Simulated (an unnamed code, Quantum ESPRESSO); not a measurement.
# Basis and cost in pwcond: vacuum gap of 4.5 Å between two Na(110) faces, part 2 of 4

Wanted: accuracy against time for the layer-matching basis. The junction: vacuum gap of 4.5 Å between two Na(110) faces.

Quantum ESPRESSO 7.5; plane-wave DFT, PBE, GBRV ultrasoft pseudopotentials; cross-check by the unnamed code with PAW datasets.

So far. Step 2 (Ground state): The run needed 10 iterations to bring the estimated error under 1e-07 Ry; the largest force on any atom, held or free, is 0.13 eV/Å.

## (3) The same in the unnamed code

As a check, the same structure is run in the unnamed code.

Level of this step: plane-wave DFT, PBE, unnamed-code PAW (unnamed code).

input.yaml

```yaml
crystal:
  lattice:
    - [4.2, 0.0, 0.0]
    - [2.1, 2.969848481, 0.0]
    - [0.0, 0.0, 37.1683332908]
  atoms:
    - { symbol: Na, position: [0.0, 0.0, 0.0] }
    - { symbol: Na, position: [0.5, 0.0, 0.0799026542] }
    - { symbol: Na, position: [0.0, 0.0, 0.1598053083] }
    - { symbol: Na, position: [0.5, 0.0, 0.2397079625] }
    - { symbol: Na, position: [0.0, 0.0, 0.3196106167] }
    - { symbol: Na, position: [0.5, 0.0, 0.3995132708] }
    - { symbol: Na, position: [0.0, 0.0, 0.520584075] }
    - { symbol: Na, position: [0.5, 0.0, 0.6004867292] }
    - { symbol: Na, position: [0.0, 0.0, 0.6803893833] }
    - { symbol: Na, position: [0.5, 0.0, 0.7602920375] }
    - { symbol: Na, position: [0.0, 0.0, 0.8401946917] }
    - { symbol: Na, position: [0.5, 0.0, 0.9200973458] }
kpoints:
  mp_grid: { grid: [7, 8, 1] }
hamiltonian:
  xc: pbe
scf:
  occupations: { method: fermi_dirac, width: 0.1 }
  convergence: { dr2_threshold: 1.0e-08 }
output:
  transmission: { leads: [[0, 2]], e_range: [-0.4, 0.4], de: 0.4, kmesh: [6, 6] }
  write_potential: true
  write_density: true
  volumetric_format: npy
```

Launch:

```bash
dft run input.yaml --threads 4 --pin off --max-ram 8192MiB --backend cpu --events-out ev --progress --plain --runs-dir out
```

Numbers of over 12 decimals in the logs are rounded to 6 here.

The log of the run:

```text
Warning: crystal.symmetry: narrowed to the stabiliser of the k-point mesh — unitary ops 8 → 4; excluded 4 operations that carry a point of the 7×8×1 mesh (shift [0, 0, 0]) off the mesh (the run samples exactly the mesh kpoints.mp_grid names, as under crystal.symmetry.detect: false, and its converged state has the mesh's symmetry, not the crystal's; ε∞, the Born charges and the force constants of a linear response (`dielectric:` by the response, `phonons.method: dfpt`) are averaged over those of the crystal's operations that the state keeps within a tolerance, where `mesh_tensors`, `unaveraged_element` or `gamma_mean_max_change_ev_ang2` stands beside them; [rest of the remark cut]
Engine: dft, aarch64-unknown-linux-gnu
Pseudopotentials: kind: paw
Pseudopotential: Na, paw, valence charge 9, recommended cutoff 420 eV (normal), Na.paw
Functional definition: PBE
  parameter kappa = 0.804
  parameter beta = 0.066725
  exchange = pbe_x(kappa = kappa, mu = beta*pi^2/3)
  correlation = pbe_c(beta = beta)
Crystal: 12 atoms, lattice volume = 463.614 Å³
Basis set: ecut = 420 eV, 8903 PW (Γ)
Bands: 66, of which v1, the nominal top of the filled ones, is band 54 counted from 1 (53 counted from 0)
Symmetry: 4 space group operations
k-points: 29 of 56
Non-local potential: Na, projectors of the file, l = 0: 3, l = 1: 2, l = 2: 1
PAW form: soft (Blöchl's): semilocal exchange-correlation on the pseudo side does not see the compensation charge
PAW one-centre angular grid: Na, 110 points (default); XC on 64 Gauss nodes
Initial density: superposition of atomic densities (neutral atoms: chi_scale 0, normalization atom), corrected by the library's trained network
Initial wavefunctions: pseudopotential atomic-orbital guess
Functional: x = pbe(κ = 0.804, μ = 0.219515), c = pbe(β = 0.066725)
SCF iter   1: F=—  HF=-17836.911060 eV  |F-HF|=—  |Δ(HF+E_count)|=         —  Δρ=8.18e-4  dr2=3.85e-1  ethr=1.77e-3  ⟨swp⟩=9.3  Hψ=7768  notcnv=0  defer=11
preconditioner: auto → Kerker (q_TF=auto, 2.140 Å⁻¹)  [metal: Δε(μ)=0.053 eV  Ē_g=3.182 eV  σ=0.100 eV  W_gap=0.13  n_scr=82 (ndim 8)  ℏωp=6.0 eV  f_vac=0.001  D(μ)=5.49/eV (n_scr^D=16)]
SCF iter   2: F=—  HF=-17836.904046 eV  |F-HF|=—  |Δ(HF+E_count)|=   7.01e-3  Δρ=5.32e-4  dr2=2.26e-1  ethr=3.57e-4  ⟨swp⟩=1.6  Hψ=2220  notcnv=0  defer=4
SCF iter   3: F=—  HF=-17836.901168 eV  |F-HF|=—  |Δ(HF+E_count)|=   2.88e-3  Δρ=7.66e-4  dr2=1.14e-2  ethr=2.10e-4  ⟨swp⟩=1.0  Hψ=1907  notcnv=0  defer=4
SCF iter   4: F=—  HF=-17836.899983 eV  |F-HF|=—  |Δ(HF+E_count)|=   1.19e-3  Δρ=2.05e-4  dr2=4.00e-4  ethr=1.05e-5  ⟨swp⟩=1.1  Hψ=2013  notcnv=0  defer=4
SCF iter   5: F=—  HF=-17836.899930 eV  |F-HF|=—  |Δ(HF+E_count)|=   5.28e-5  Δρ=1.34e-4  dr2=9.37e-5  ethr=3.71e-7  ⟨swp⟩=2.0  Hψ=3259  notcnv=0  defer=4
SCF iter   6: F=—  HF=-17836.899899 eV  |F-HF|=—  |Δ(HF+E_count)|=   3.16e-5  Δρ=1.65e-5  dr2=1.24e-5  ethr=8.68e-8  ⟨swp⟩=2.0  Hψ=2971  notcnv=0  defer=4
SCF iter   7: F=—  HF=-17836.899899 eV  |F-HF|=—  |Δ(HF+E_count)|=   3.63e-7  Δρ=8.17e-6  dr2=2.33e-6  ethr=1.15e-8  ⟨swp⟩=1.9  Hψ=1990  notcnv=0  defer=4
SCF iter   8: F=—  HF=-17836.899863 eV  |F-HF|=—  |Δ(HF+E_count)|=   3.62e-5  Δρ=5.14e-6  dr2=4.31e-7  ethr=2.15e-9  ⟨swp⟩=2.0  Hψ=2322  notcnv=0  defer=4
SCF iter   9: F=—  HF=-17836.899863 eV  |F-HF|=—  |Δ(HF+E_count)|=   5.88e-8  Δρ=1.51e-6  dr2=2.47e-8  ethr=3.99e-10  ⟨swp⟩=2.0  Hψ=3152  notcnv=0  defer=4
SCF iter  10: F=-17836.899863 eV  HF=-17836.899863 eV  |F-HF|=4.95e-10  |Δ(HF+E_count)|=   1.69e-9  Δρ=3.14e-7  dr2=1.34e-9  ethr=9.26e-12  ⟨swp⟩=6.6  Hψ=5359  notcnv=0
SCF 1 converged in 10 iterations: F = -17836.899863 eV  dr2 = 1.34e-9
  greatest PAW one-centre occupation: 0.999 electrons in one spin orbital (limit 2), on the Na atom at site 6 (counted from 0), in its partial waves of l = 0
transmission: 98 of 980 steps passed
transmission: 196 of 980 steps passed
[...]
transmission: 980 of 980 steps passed
SCF converged after 10 iterations
Free energy (F): -17836.899863 eV
Harris-Foulkes:  -17836.899863 eV  (|F-HF|=4.95e-10)
Internal energy: -17836.713520 eV  (E = F + TS)
E sigma→0 (E₀):  -17836.806691 eV
Entropy (-TS):   -0.186343 eV (-15.529 meV/atom)
Fermi energy:    1.581849 eV
--- Per-component energies (eV) ---
  E_band       = -2914.604605
  E_kinetic    = 1441.501408
  E_local      = -18328.303486  (includes V_loc(G=0)·N_el)
  E_nonlocal   = 1381.161386
  E_hartree    = 6830.425234
  E_xc         = -459.762630
  E_vxc        = -590.718630  (∫ρ·V_xc dr)
  E_paw        = -3157.975532  (= ΣΔE_a)
  E_vpaw       = -479.094224  (= ΣTr[D̂ρ^β])
  E_aug_tail   = -0.000389  (compensation charges beyond the density's cutoff)
  E_ewald      = -5543.759512
  E_smearing   = -0.186343  (= −TS)
  E_closure    = -0.000000  (closes the sum)
  Σ components = -17836.899863   (vs F -17836.899863, Δ=0.00e0)
--- Band table (eV; the first three rows and the last of 29) ---
  k-point 0: bands = [... 50 lower, -1.4915, -1.2593, -1.1003, -0.6945, -0.5088, 0.0900, 0.2663, 1.0926, ... 8 higher]
  k-point 1: bands = [... 50 lower, -1.2180, -0.9870, -0.8286, -0.4248, -0.2398, 0.3563, 0.5314, 1.3546, ... 8 higher]
  k-point 2: bands = [... 50 lower, -0.4057, -0.1782, -0.0215, 0.3763, 0.5594, 1.1471, 1.3199, 2.1320, ... 8 higher]
  k-point 28: bands = [... 50 lower, 1.7251, 1.8358, 1.9170, 1.9368, 2.0142, 2.0845, 2.2182, 2.3493, ... 8 higher]
--- Transmission ---
  basis      : 103 plane waves across, 49 finite elements along
  points     : 20, standing for a mesh of 6 x 6
  energies   : 3 from -0.400000 to 0.400000 eV about the Fermi level, 0.400000 eV apart; the leads are filled to 0.000000 eV, and channels, transmission and decay are at 0.000000 eV
  crystal 0  : Na2, at the sites [0, 2], period 5.9397 Å, over 35.64 Å; its Hamiltonian steps by up to 5.3 meV
    offset         : up to 0.0000 Å between an atom of the period and one for which it stands
    channels       : 9.722222e-1 a spin
    conductance    : none, the energies end too early or step too widely for 300 K: set another output.transmission.e_range or a lower de, or, where they end at an eighth of basis.ecutwfc, a higher one
    slowest decay  : 0.3653 /Å at (-0.3333, 0.3333)
  junction   : crystal 0 to crystal 0, -1.48 to 29.74 Å
    transmission   : 4.782026e-1 a spin
    conductance    : none, the energies end too early or step too widely for 300 K: set another output.transmission.e_range or a lower de, or, where they end at an eighth of basis.ecutwfc, a higher one
```

It took 35 s on 4 threads of Arm Neoverse V1, shared host; peak memory 1.2 GiB; 2.1 min of CPU time.

Read from the output:

* free energy: -17836.8999 eV
* energy at zero smearing: -17836.8067 eV
* smearing term TS: 0.1863 eV
* Fermi energy: 1.582 eV
* symmetry operations: 4
* transmission at the Fermi level, one spin: 0.4782
* lead channels at the Fermi level, one spin: 0.9722
* step of the lead's Hamiltonian over a period: 5.3 meV

Per spin; mean over the k mesh across the current. Table of transmission, zone mean by energy, zero at the Fermi level:

```tsv
energy (eV)	transmission, zone mean
-0.400	0.377
0.000	0.478
0.400	0.593
```

Per spin; mean over the k mesh across the current. The open channels, zone mean by energy, zero at the Fermi level:

```tsv
energy (eV)	open channels, zone mean
-0.400	0.75
0.000	0.972
0.400	0.972
```

(Part 2 of 4 ends here.)

[Logs are printed without paths, hosts, clocks, repeated set-up lines and the standing remarks that a program may print on its own settings, such as how far it seeks lower states.]

[Hosts, paths, dates, database ids (printed as entryN), source tags and the programs' standing remarks are cut or masked in the printed files.]

[Maps of the electrostatic potential energy from the unnamed code leave out the sawtooth potential of an applied field or a dipole correction, so their vacuum need not be flat; planar profiles and work functions include it.]
